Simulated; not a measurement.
Planning a run of the program on Hf2CO2/Hf2CO2 (MXene multilayer). The input:

```yaml
crystal:
  lattice:
    - [3.2974351073, 0.0, 0.0]
    - [-1.6487175537, 2.8556625703, 0.0]
    - [0.0, 0.0, 44.8]
  atoms:
    - { symbol: C, position: [0.0, 0.0, 0.430703931] }
    - { symbol: Hf, position: [0.3333333333, 0.6666666667, 0.4613417493] }
    - { symbol: Hf, position: [0.6666666667, 0.3333333333, 0.4001300742] }
    - { symbol: O, position: [0.6666666667, 0.3333333333, 0.4807857676] }
    - { symbol: O, position: [0.3333333333, 0.6666666667, 0.3795769076] }
    - { symbol: C, position: [0.0, 0.0, 0.569296069] }
    - { symbol: Hf, position: [0.3333333333, 0.6666666667, 0.5998699258] }
    - { symbol: Hf, position: [0.6666666667, 0.3333333333, 0.5386582507] }
    - { symbol: O, position: [0.6666666667, 0.3333333333, 0.6204230924] }
    - { symbol: O, position: [0.3333333333, 0.6666666667, 0.5192142324] }
  periodic: [true, true, false]
kpoints:
  mp_grid: { grid: [6, 6, 1] }
hamiltonian:
  xc: pbe
  pseudopotentials: { kind: paw, paw: { folder: soft_1 } }
scf:
  occupations: { method: fixed }
  convergence: { dr2_threshold: 1.0e-10 }
gw:
  n_empty_bands: 338
  ecut_chi: 50.0
  qp_bands: [v3, c3]
  qp_kpoints: band_edges
  screening: { model: contour_deformation }
```

```sh
dft run input.yaml --threads 8 --pin off --max-ram 17510MiB --backend cpu --events-out ev --progress --plain --runs-dir out
```

Q: How long will it take on 8 threads of Arm Neoverse V1, shared host, and how much memory?

It took 2.8 min; on shared hardware allow 83 s to 5.5 min. Peak host memory was 4.6 GiB. The sizes that set the cost: 8393 plane waves a state, 7 irreducible k points, 406 bands summed, 297 plane waves in the screening and 16 SCF cycles.

The screening grows as filled bands × empty bands × pairs of k points, times the square of the screening basis for the matrix.

[Paths, hosts, dates, memory and timing lines, banners, echoed tables and standing remarks are left out of the program output.]

[Logs are printed without paths, hosts, clocks, repeated set-up lines and the standing remarks that a program may print on its own settings, such as how far it seeks lower states.]

[Runs of the session that timed out or met a known fault of the program may be left out.]

[Cells called generated may have been cut or substituted from an entry of the Crystallography Open Database or the Materials Project.]

[Hosts, paths, dates, database ids (printed as entryN), source tags and the programs' standing remarks are cut or masked in the printed files.]
